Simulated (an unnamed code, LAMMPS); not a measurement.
# Hybrid functionals on glassy 68TiO2-32SiO2 (mol %) (84 atoms), part 2 of 3

What does exact exchange change in glassy 68TiO2-32SiO2 (mol %) (84 atoms)?

unnamed code; Kohn-Sham DFT, PBE, PAW (set soft_2), plane waves.

The cell: 19 Ti, 9 Si and 56 O. The quench rate of 10 K/ps is orders of magnitude faster than experiment. The starting topology of bonds comes from the classical model. Only the Γ point is sampled, in a cell whose shortest periodic width is 10 Å.

So far. Step 3 (Plane-wave single point): The r.m.s. force component of 1.1 eV/Å and the pressure of 8.0 GPa set the scale for the differences below.

**4. Functional HSE06**

HSE06 mixes in a quarter of exact exchange at short range, which counters self-interaction, at a higher cost.

This step: Kohn-Sham DFT, HSE06, PAW (set soft_2), plane waves (unnamed code).

Contents of input.yaml:

```yaml
crystal:
  lattice:
    - [10.48081, 0.0, 0.0]
    - [0.0, 10.48081, 0.0]
    - [0.0, 0.0, 10.48081]
  atoms:
    [... the 84 atom lines of step 3 ...]
kpoints:
  mp_grid: { grid: [1, 1, 1] }
hamiltonian:
  xc: hse06
scf:
  occupations: { method: gaussian, width: 0.025 }
output:
  forces: true
  stress: true
  populations: true
  dos:
    method: { smearing: { sigma: 0.08 } }
    de: 0.1
    projected: { site_lists: { O: [O], Si: [Si], Ti: [Ti] } }
  eigenvalues: true
```

Command:

```
$ dft run input.yaml --threads 4 --pin off --max-ram 8192MiB --backend cpu --events-out ev --progress --plain --runs-dir out
```

Log:

```text
Warning: output.stress: scf.convergence.dr2_threshold = 1e-7 eV (the SCF's general default) is looser than the 1.6e-9 eV advised for a printed stress (1e-10 eV for each atom of the cell: 84, of which 16 are counted). What an SCF threshold leaves in a stress goes as its square root, and in the free energy as the threshold itself, and one threshold admits the most on a small cell: [...]
Warning: output.stress: scf.exx.energy_threshold = 1e-6 eV is looser than the 1.6e-7 eV advised for a stress under a hybrid functional (1e-8 eV for each atom of the cell: 84, of which 16 are counted). Every SCF of the exchange loop can meet its threshold on dr2 while the loop round them stops early: [...]
exact exchange: scf.exx.singularity resolves to wigner_seitz, which cuts the screened interaction at the faces of the exchange supercell's Wigner-Seitz cell, so that each pair interacts once, at the shortest of its separations (the periodic images that this leaves out come, [...]
[...]
Crystal: 84 atoms, lattice volume = 1151.290 Å³
Basis set: ecut = 420 eV, 22575 PW (Γ), exchange–correlation on 144×144×144 points (8 copies of the dense FFT grid, shifted against one another)
Bands: 384, of which v1, the nominal top of the filled ones, is band 300 counted from 1 (299 counted from 0)
Symmetry: 1 space group operations
[...]
k-points: 1
[...]
SCF iter   1: F=—  HF=-85089.551923 eV  |F-HF|=—  |Δ(HF+E_count)|=         —  Δρ=4.00e-3  dr2=2.07e-1  ethr=1.77e-3  ⟨swp⟩=6.0  Hψ=1615  notcnv=0
[...]
SCF iter   5: F=—  HF=-85089.546573 eV  |F-HF|=—  |Δ(HF+E_count)|=   7.14e-4  Δρ=3.11e-4  dr2=8.34e-4  ethr=1.38e-7  ⟨swp⟩=4.0  Hψ=1585  notcnv=0  defer=3
SCF iter   6: F=-85089.546789 eV  HF=-85089.546737 eV  |F-HF|=5.23e-5  |Δ(HF+E_count)|=   1.63e-4  Δρ=1.29e-4  dr2=1.05e-4  ethr=1.38e-7  ⟨swp⟩=6.0  Hψ=817  notcnv=0
SCF 1 stopped early in 6 iterations: F = -85089.546789 eV  dr2 = 1.05e-4
[...]
Exchange kernel: α = 0.2500, screened, ω = 0.2079 Å⁻¹, Wigner–Seitz truncation, v(0) = 927.6997 eV·Å³, q-mesh 1×1×1, nearest image of the exchange supercell L = 10.48 Å, pair-density grid 54×54×54, without the augmentation charges, whose exchange is taken in its separable form (sized by the pseudopotential files, [...]
Frozen-core exchange: fock
SCF iter   1: F=—  HF=-85079.579211 eV  |F-HF|=—  |Δ(HF+E_count)|=         —  Δρ=2.60e-2  dr2=1.17e1  ethr=1.75e-7  ⟨swp⟩=17.0  Hψ=2392  notcnv=0
[...]
SCF iter   9: F=—  HF=-85077.051812 eV  |F-HF|=—  |Δ(HF+E_count)|=   8.02e-4  Δρ=2.04e-4  dr2=5.81e-4  ethr=1.65e-8  ⟨swp⟩=5.0  Hψ=1199  notcnv=0
SCF iter  10: F=-85077.051657 eV  HF=-85077.051688 eV  |F-HF|=3.15e-5  |Δ(HF+E_count)|=   1.24e-4  Δρ=4.78e-5  dr2=3.51e-5  ethr=1.65e-8  ⟨swp⟩=4.0  Hψ=990  notcnv=0
SCF 2 stopped early in 10 iterations: F = -85077.051657 eV  dr2 = 3.51e-5
  Residual-converged pass: ⟨swp⟩=4.0  Hψ=985  notcnv=0  max |occ|·‖R‖ = 6.6e-6 eV (tolerance 6.7e-6 eV)  dr2=3.51e-5  dr2_onsite=3.44e-6  max |Δocc| = 0.0e0
[...]
hybrid outer 1: dexx = +4.706e-1 eV, tail = 8.19e-4 eV
[...]
Frozen-core exchange: fock
SCF iter   1: F=—  HF=-85077.041168 eV  |F-HF|=—  |Δ(HF+E_count)|=         —  Δρ=8.01e-5  dr2=5.20e-5  ethr=6.82e-7  ⟨swp⟩=10.0  Hψ=987  notcnv=0
[...]
SCF iter   6: F=—  HF=-85077.041180 eV  |F-HF|=—  |Δ(HF+E_count)|=   4.41e-7  Δρ=3.43e-6  dr2=1.20e-7  ethr=5.03e-12  ⟨swp⟩=6.0  Hψ=1378  notcnv=0  defer=4
SCF iter   7: F=-85077.041180 eV  HF=-85077.041180 eV  |F-HF|=8.48e-9  |Δ(HF+E_count)|=   2.66e-8  Δρ=1.02e-6  dr2=1.19e-8  ethr=1.17e-11 (applied; sched 5.03e-12)  ⟨swp⟩=4.0  Hψ=909  notcnv=0
SCF 3 converged in 7 iterations: F = -85077.041180 eV  dr2 = 1.19e-8
[...]
hybrid outer 2: dexx = +2.135e-5 eV, tail = 1.97e-7 eV, Δε = 3.12e-3 eV (about 5.18e-5 eV left of the loop's levels), ΔF = 1.04e-2 eV/Å (tail 9.64e-4)
[...]
Frozen-core exchange: fock
SCF iter   1: F=—  HF=-85077.041180 eV  |F-HF|=—  |Δ(HF+E_count)|=         —  Δρ=2.01e-6  dr2=5.23e-8  ethr=1.64e-10  ⟨swp⟩=20.0  Hψ=1328  notcnv=0
[...]
SCF iter   2: F=-85077.041180 eV  HF=-85077.041180 eV  |F-HF|=9.44e-9  |Δ(HF+E_count)|=   1.12e-8  Δρ=9.94e-7  dr2=1.19e-8  ethr=8.32e-12  ⟨swp⟩=4.0  Hψ=811  notcnv=0
SCF 4 converged in 2 iterations: F = -85077.041180 eV  dr2 = 1.19e-8
[...]
hybrid SCF converged: 3 outer / 19 inner (+6 warm-up), last move |dexx| = 1.14e-8 eV, tail = 2.58e-8 eV
Stability not checked: this state was not tested for a lower state beside it, because the functional holds exact exchange (a hybrid, or Hartree-Fock), whose exchange loop this test does not read (fock_operator; see scf.lower_state_search)
Free energy (F): -85077.041180 eV
Frozen-core exchange: fock
[...]
Internal energy: -85077.041180 eV  (E = F + TS)
E sigma→0 (E₀):  -85077.041180 eV
Fermi energy:    5.574757 eV
[...]
Σ components = -85077.041180   (vs F -85077.041180, Δ=1.46e-11)
--- Forces (eV/Å), atoms counted from 1 ---
  atom   1  Ti     0.10027595    -0.26751428     0.52066956
  atom   2  Ti    -0.74966515     0.59387432    -0.70003532
  atom   3  Ti     0.01922919     0.89596408     0.43576038
  atom   4  Ti     0.77324876    -1.26438779     0.36228654
[...]
atom  84  O      0.17106067     0.71340181     1.09637250
  max |Σ_I F_I| component: 9.03e-5 eV/Å
--- Stress (GPa, compression-positive) ---
        4.388779      -0.693619      -0.881986
       -0.693618       2.586693      -0.758596
       -0.881987      -0.758597       1.390280
  P = ⅓ Tr σ = 2.7886 GPa (27.886 kbar)
--- Band table (eV) ---
[...]
--- Löwdin populations: 84 sites ---
  site symbol       q [e]
     0     Ti     10.4436
     1     Ti     10.4977
     2     Ti     10.4540
[...]
83      O      6.7749
  spilling = 0.006391 (of n_electrons = 600.000000)
```

Run time: 3.6 min. Hardware: 4 threads of Intel Xeon Platinum 8488C (Sapphire Rapids), shared host; peak memory 3.9 GiB; 14 min of CPU time.

The program notes that the exchange threshold is loose for the stress and the SCF threshold is loose for the stress.

Forces differ from the reference by 145 meV/Å r.m.s., 13 % of their size; the pressure by -5.2 GPa and the gap by +1.5 eV. It took 3.6 min and 25 cycles; the reference's time can't be set against it, since the two runs asked for unlike analyses.

Read from the output:

| Property | Result |
| --- | --- |
| free energy | -85077.0412 eV |
| free energy per atom | -1012.8219 eV/atom |
| SCF cycles | 25 |
| pressure | 2.789 GPa |
| r.m.s. force component | 1.105 eV/Å |
| longest force | 4.934 eV/Å |
| Fermi energy | 5.575 eV |
| gap (highest filled to lowest empty level) | 3.686 eV |
| spilling of the projection | 0.006391 |

Length of the force by element and coordination:

| element | coordination | atoms | mean length of the force (eV/Å) | spread | least | most |
| --- | --- | --- | --- | --- | --- | --- |
| O | all | 56 | 1.35 | 0.880 | 0.155 | 3.93 |
| O | 2 | 49 | 1.34 | 0.898 | 0.155 | 3.93 |
| O | 3 | 7 | 1.43 | 0.736 | 0.834 | 3.14 |
| Si | all | 9 | 2.75 | 0.822 | 1.41 | 4.65 |
| Ti | all | 19 | 1.90 | 0.994 | 0.594 | 4.93 |
| Ti | 4 | 12 | 2.07 | 1.08 | 1.19 | 4.93 |
| Ti | 5 | 7 | 1.62 | 0.751 | 0.594 | 3.11 |

Löwdin charges by element and coordination (they lack the spilled electrons, 0.046 e an atom on average):

| element | coordination | atoms | mean charge (e) | spread | least | most |
| --- | --- | --- | --- | --- | --- | --- |
| O | all | 56 | -0.738 | 0.0523 | -0.853 | -0.633 |
| O | 2 | 49 | -0.733 | 0.0533 | -0.853 | -0.633 |
| O | 3 | 7 | -0.772 | 0.0262 | -0.814 | -0.740 |
| Si | all | 9 | 1.77 | 0.0166 | 1.73 | 1.79 |
| Ti | all | 19 | 1.54 | 0.031 | 1.49 | 1.61 |
| Ti | 4 | 12 | 1.53 | 0.0256 | 1.49 | 1.57 |
| Ti | 5 | 7 | 1.56 | 0.0278 | 1.52 | 1.61 |

States in the cell by windows of 1 eV, zero at the Fermi level; the larger projections on atomic orbitals stand beside the total:

| from (eV) | to (eV) | total | O p | Ti d |
| --- | --- | --- | --- | --- |
| -18 | -12 | 0.0 | 0.0 | 0.0 |
| -12 | -11 | 0.1 | 0.0 | 0.0 |
| -11 | -10 | 4.3 | 2.8 | 0.2 |
| -10 | -9 | 11.6 | 7.7 | 0.9 |
| -9 | -8 | 6.2 | 4.5 | 0.6 |
| -8 | -7 | 46.5 | 34.2 | 5.8 |
| -7 | -6 | 58.8 | 43.7 | 11.7 |
| -6 | -5 | 65.5 | 53.7 | 8.9 |
| -5 | -4 | 68.5 | 60.7 | 5.3 |
| -4 | -3 | 57.7 | 53.9 | 2.4 |
| -3 | -2 | 14.9 | 14.1 | 0.4 |
| -2 | -1 | 2.0 | 1.8 | 0.1 |
| -1 | 1 | 0.0 | 0.0 | 0.0 |
| 1 | 2 | 4.9 | 0.4 | 4.4 |
| 2 | 3 | 43.8 | 4.1 | 36.7 |
| 3 | 4 | 51.5 | 7.2 | 39.1 |
| 4 | 5 | 43.9 | 8.2 | 29.7 |

The curve was stored every 0.100 eV, coarse against its broadening of 0.08 eV, so these counts are rough.

Between -26 and -18 eV lie 112 more states.

The stored curve holds about 448 of the 600 electrons; the rest, give or take the few that broadening carries across the Fermi level, lie in deeper levels below its range.

The levels nearest the highest filled one (over half full), pooled over k-points and spins:

| level less the highest filled one (eV) | occupation |
| --- | --- |
| -0.936 | 2 |
| -0.841 | 2 |
| -0.782 | 2 |
| -0.618 | 2 |
| -0.264 | 2 |
| 0 | 2 |
| 3.69 | 0 |
| 3.79 | 0 |
| 3.89 | 0 |
| 3.97 | 0 |
| 4.05 | 0 |
| 4.07 | 0 |

**5. Functional r2SCAN (500 eV)**

The meta-GGA r2SCAN uses the kinetic energy density as well as the density and its gradient. Besides, the cutoff goes from 420 to 500 eV.

This step: Kohn-Sham DFT, r2SCAN, PAW (set soft_2), plane waves (unnamed code).

Changes to input.yaml since step 4:

```diff
@@ -10,3 +10,3 @@
 hamiltonian:
-  xc: hse06
+  xc: r2scan
 scf:
```

Log:

```text
[...]
Crystal: 84 atoms, lattice volume = 1151.290 Å³
Basis set: ecut = 500 eV, 29279 PW (Γ), exchange–correlation on 320×320×320 points (64 copies of the dense FFT grid, shifted against one another)
Bands: 384, of which v1, the nominal top of the filled ones, is band 300 counted from 1 (299 counted from 0)
Symmetry: 1 space group operations
[...]
k-points: 1
[...]
SCF iter   1: F=—  HF=-85283.757260 eV  |F-HF|=—  |Δ(HF+E_count)|=         —  Δρ=1.94e-2  dr2=5.32e0  dr2_τ=6.42e0  ethr=1.77e-3  ⟨swp⟩=6.0  Hψ=1459  notcnv=0  defer=50
[...]
SCF iter  11: F=—  HF=-85284.548301 eV  |F-HF|=—  |Δ(HF+E_count)|=   4.11e-7  Δρ=6.09e-6  dr2=4.55e-7  dr2_τ=5.45e-8  ethr=1.56e-10  ⟨swp⟩=2.0  Hψ=592  notcnv=0  defer=78
SCF iter  12: F=-85284.548301 eV  HF=-85284.548301 eV  |F-HF|=1.44e-8  |Δ(HF+E_count)|=   1.92e-9  Δρ=1.87e-6  dr2=5.22e-8  dr2_τ=3.75e-9  ethr=1.67e-11  ⟨swp⟩=9.0  Hψ=2009  notcnv=0
SCF 1 converged in 12 iterations: F = -85284.548301 eV  dr2 = 5.22e-8
[...]
SCF converged after 12 iterations
Free energy (F): -85284.548301 eV
[...]
Internal energy: -85284.548301 eV  (E = F + TS)
E sigma→0 (E₀):  -85284.548301 eV
Fermi energy:    5.632229 eV
[...]
Σ components = -85284.548301   (vs F -85284.548301, Δ=0.00e0)
--- Forces (eV/Å), atoms counted from 1 ---
  atom   1  Ti     0.11120853    -0.43736379     0.65055896
  atom   2  Ti    -0.78309049     0.60324025    -0.60873086
  atom   3  Ti    -0.04285106     0.76297561     0.53964170
  atom   4  Ti     0.80388908    -1.09788232     0.28518759
[...]
atom  84  O      0.23844777     0.58776458     1.15417681
  max |Σ_I F_I| component: 1.40e-4 eV/Å
--- Stress (GPa, compression-positive) ---
        5.706008      -0.645199      -0.834434
       -0.645199       3.939351      -0.761676
       -0.834432      -0.761677       2.515990
  P = ⅓ Tr σ = 4.0538 GPa (40.538 kbar)
--- Band table (eV) ---
[...]
--- Löwdin populations: 84 sites ---
  site symbol       q [e]
     0     Ti     10.5359
     1     Ti     10.5864
     2     Ti     10.5440
[...]
83      O      6.7569
  spilling = 0.006022 (of n_electrons = 600.000000)
```

It took 30 s on 4 threads; peak memory 3.3 GiB.

Forces differ from the reference by 103 meV/Å r.m.s., 9.1 % of their size; the pressure by -4.0 GPa and the gap by +0.31 eV. It took 30 s and 12 cycles; the reference's time can't be set against it, since the two runs asked for unlike analyses.

**6. Functional LDA**

LDA has no gradient correction and tends to overbind.

This step: Kohn-Sham DFT, LDA, PAW (set soft_2), plane waves (unnamed code).

Changes to input.yaml since step 5:

```diff
@@ -10,3 +10,3 @@
 hamiltonian:
-  xc: r2scan
+  xc: lda
 scf:
```

Log:

```text
[...]
Crystal: 84 atoms, lattice volume = 1151.290 Å³
Basis set: ecut = 420 eV, 22575 PW (Γ)
Bands: 384, of which v1, the nominal top of the filled ones, is band 300 counted from 1 (299 counted from 0)
Symmetry: 1 space group operations
[...]
k-points: 1
[...]
SCF iter   1: F=—  HF=-83226.122075 eV  |F-HF|=—  |Δ(HF+E_count)|=         —  Δρ=1.70e-2  dr2=3.32e0  ethr=1.77e-3  ⟨swp⟩=6.0  Hψ=1458  notcnv=0  defer=50
[...]
SCF iter  12: F=—  HF=-83225.385754 eV  |F-HF|=—  |Δ(HF+E_count)|=   4.16e-9  Δρ=3.50e-6  dr2=1.73e-7  ethr=1.74e-10  ⟨swp⟩=2.0  Hψ=545  notcnv=0  defer=78
SCF iter  13: F=-83225.385754 eV  HF=-83225.385754 eV  |F-HF|=1.09e-8  |Δ(HF+E_count)|=   1.31e-9  Δρ=1.81e-6  dr2=3.91e-8  ethr=1.67e-11  ⟨swp⟩=11.0  Hψ=1697  notcnv=0
SCF 1 converged in 13 iterations: F = -83225.385754 eV  dr2 = 3.91e-8
[...]
SCF converged after 13 iterations
Free energy (F): -83225.385754 eV
[...]
Internal energy: -83225.385754 eV  (E = F + TS)
E sigma→0 (E₀):  -83225.385754 eV
Fermi energy:    5.385577 eV
[...]
Σ components = -83225.385754   (vs F -83225.385754, Δ=0.00e0)
--- Forces (eV/Å), atoms counted from 1 ---
  atom   1  Ti     0.09089667    -0.42071505     0.53848439
  atom   2  Ti    -0.79212185     0.58913791    -0.66348905
  atom   3  Ti    -0.09111212     0.73752126     0.58705100
  atom   4  Ti     0.78760854    -1.01028434     0.18066237
[...]
atom  84  O      0.00878911     0.82437295     1.02357264
  max |Σ_I F_I| component: 1.35e-4 eV/Å
--- Stress (GPa, compression-positive) ---
        1.446272      -0.607579      -0.826622
       -0.607579      -0.402752      -0.774307
       -0.826622      -0.774307      -1.671184
  P = ⅓ Tr σ = -0.2092 GPa (-2.092 kbar)
--- Band table (eV) ---
[...]
--- Löwdin populations: 84 sites ---
  site symbol       q [e]
     0     Ti     10.6727
     1     Ti     10.7184
     2     Ti     10.6804
[...]
83      O      6.6925
  spilling = 0.006125 (of n_electrons = 600.000000)
```

The job ended after 11 s (4 threads; peak memory 1.5 GiB; 39 s of CPU time).

Forces differ from the reference by 154 meV/Å r.m.s., 14 % of their size; the pressure by -8.2 GPa and the gap by -0.044 eV.

**7. Functional PBE0**

PBE0 mixes in a quarter of exact exchange at all ranges.

This step: Kohn-Sham DFT, PBE0, PAW (set soft_2), plane waves (unnamed code).

Changes to input.yaml since step 6:

```diff
@@ -10,3 +10,3 @@
 hamiltonian:
-  xc: lda
+  xc: pbe0
 scf:
```

Log:

```text
[...]
Crystal: 84 atoms, lattice volume = 1151.290 Å³
Basis set: ecut = 420 eV, 22575 PW (Γ), exchange–correlation on 144×144×144 points (8 copies of the dense FFT grid, shifted against one another)
Bands: 384, of which v1, the nominal top of the filled ones, is band 300 counted from 1 (299 counted from 0)
Symmetry: 1 space group operations
[...]
k-points: 1
[...]
SCF iter   1: F=—  HF=-85089.540409 eV  |F-HF|=—  |Δ(HF+E_count)|=         —  Δρ=4.00e-3  dr2=2.07e-1  ethr=1.77e-3  ⟨swp⟩=6.0  Hψ=1615  notcnv=0
[...]
SCF iter   5: F=—  HF=-85089.535032 eV  |F-HF|=—  |Δ(HF+E_count)|=   7.10e-4  Δρ=3.11e-4  dr2=8.35e-4  ethr=1.38e-7  ⟨swp⟩=4.0  Hψ=1585  notcnv=0  defer=3
SCF iter   6: F=-85089.535248 eV  HF=-85089.535196 eV  |F-HF|=5.24e-5  |Δ(HF+E_count)|=   1.63e-4  Δρ=1.29e-4  dr2=1.05e-4  ethr=1.38e-7  ⟨swp⟩=6.0  Hψ=817  notcnv=0
SCF 1 stopped early in 6 iterations: F = -85089.535248 eV  dr2 = 1.05e-4
[...]
Frozen-core exchange: fock
SCF iter   1: F=—  HF=-85090.154238 eV  |F-HF|=—  |Δ(HF+E_count)|=         —  Δρ=2.49e-2  dr2=1.06e1  ethr=1.75e-7  ⟨swp⟩=17.0  Hψ=2407  notcnv=0
[...]
SCF iter   8: F=—  HF=-85087.896135 eV  |F-HF|=—  |Δ(HF+E_count)|=   9.61e-4  Δρ=2.32e-4  dr2=8.11e-4  ethr=4.81e-8  ⟨swp⟩=4.0  Hψ=986  notcnv=0
SCF iter   9: F=-85087.895890 eV  HF=-85087.895970 eV  |F-HF|=8.01e-5  |Δ(HF+E_count)|=   1.65e-4  Δρ=7.37e-5  dr2=1.04e-4  ethr=4.81e-8  ⟨swp⟩=4.0  Hψ=876  notcnv=0
SCF 2 stopped early in 9 iterations: F = -85087.895890 eV  dr2 = 1.04e-4
[...]
hybrid outer 1: dexx = +6.250e-1 eV, tail = 9.60e-4 eV
Frozen-core exchange: fock
SCF iter   1: F=—  HF=-85087.885943 eV  |F-HF|=—  |Δ(HF+E_count)|=         —  Δρ=8.68e-5  dr2=7.18e-5  ethr=8.00e-7  ⟨swp⟩=10.0  Hψ=990  notcnv=0
[...]
SCF iter   7: F=—  HF=-85087.885957 eV  |F-HF|=—  |Δ(HF+E_count)|=   2.78e-8  Δρ=1.10e-6  dr2=1.63e-8  ethr=1.20e-11  ⟨swp⟩=4.0  Hψ=869  notcnv=0
SCF iter   8: F=-85087.885957 eV  HF=-85087.885957 eV  |F-HF|=4.66e-10  |Δ(HF+E_count)|=   2.62e-9  Δρ=4.59e-7  dr2=5.77e-9  ethr=8.85e-12 (applied; sched 1.86e-12)  ⟨swp⟩=3.0  Hψ=685  notcnv=0
SCF 3 converged in 8 iterations: F = -85087.885957 eV  dr2 = 5.77e-9
[...]
Frozen-core exchange: fock
SCF iter   1: F=—  HF=-85087.885957 eV  |F-HF|=—  |Δ(HF+E_count)|=         —  Δρ=2.09e-6  dr2=4.99e-8  ethr=1.80e-10  ⟨swp⟩=20.0  Hψ=1329  notcnv=1
[...]
SCF iter   2: F=-85087.885957 eV  HF=-85087.885957 eV  |F-HF|=4.25e-9  |Δ(HF+E_count)|=   1.30e-8  Δρ=7.84e-7  dr2=6.95e-9  ethr=1.05e-11 (applied; sched 7.74e-12)  ⟨swp⟩=3.0  Hψ=811  notcnv=0
SCF 4 converged in 2 iterations: F = -85087.885957 eV  dr2 = 6.95e-9
[...]
Free energy (F): -85087.885957 eV
Frozen-core exchange: fock
[...]
Internal energy: -85087.885957 eV  (E = F + TS)
E sigma→0 (E₀):  -85087.885957 eV
Fermi energy:    5.560204 eV
[...]
Σ components = -85087.885957   (vs F -85087.885957, Δ=0.00e0)
--- Forces (eV/Å), atoms counted from 1 ---
  atom   1  Ti     0.09852893    -0.26081549     0.51965890
  atom   2  Ti    -0.74931165     0.59641584    -0.70358160
  atom   3  Ti     0.02409334     0.89890816     0.43856971
  atom   4  Ti     0.77596541    -1.26901011     0.36212508
[...]
atom  84  O      0.17265271     0.71306587     1.09345183
  max |Σ_I F_I| component: 1.10e-4 eV/Å
--- Stress (GPa, compression-positive) ---
        4.298160      -0.694202      -0.878935
       -0.694200       2.490961      -0.760191
       -0.878936      -0.760191       1.299146
  P = ⅓ Tr σ = 2.6961 GPa (26.961 kbar)
--- Band table (eV) ---
[...]
--- Löwdin populations: 84 sites ---
  site symbol       q [e]
     0     Ti     10.4407
     1     Ti     10.4950
     2     Ti     10.4514
[...]
83      O      6.7754
  spilling = 0.006397 (of n_electrons = 600.000000)
```

Wall time 3.7 min (4 threads); peak memory 3.9 GiB; 14 min of CPU time.

Forces differ from the reference by 146 meV/Å r.m.s., 13 % of their size; the pressure by -5.3 GPa and the gap by +2.3 eV. It took 3.7 min and 25 cycles; the reference's time can't be set against it, since the two runs asked for unlike analyses.

(Continued in part 3 of 3.)

[Logs are printed without paths, hosts, clocks, repeated set-up lines and the standing remarks that a program may print on its own settings, such as how far it seeks lower states.]

[Hosts, paths, dates, database ids (printed as entryN), source tags and the programs' standing remarks are cut or masked in the printed files.]
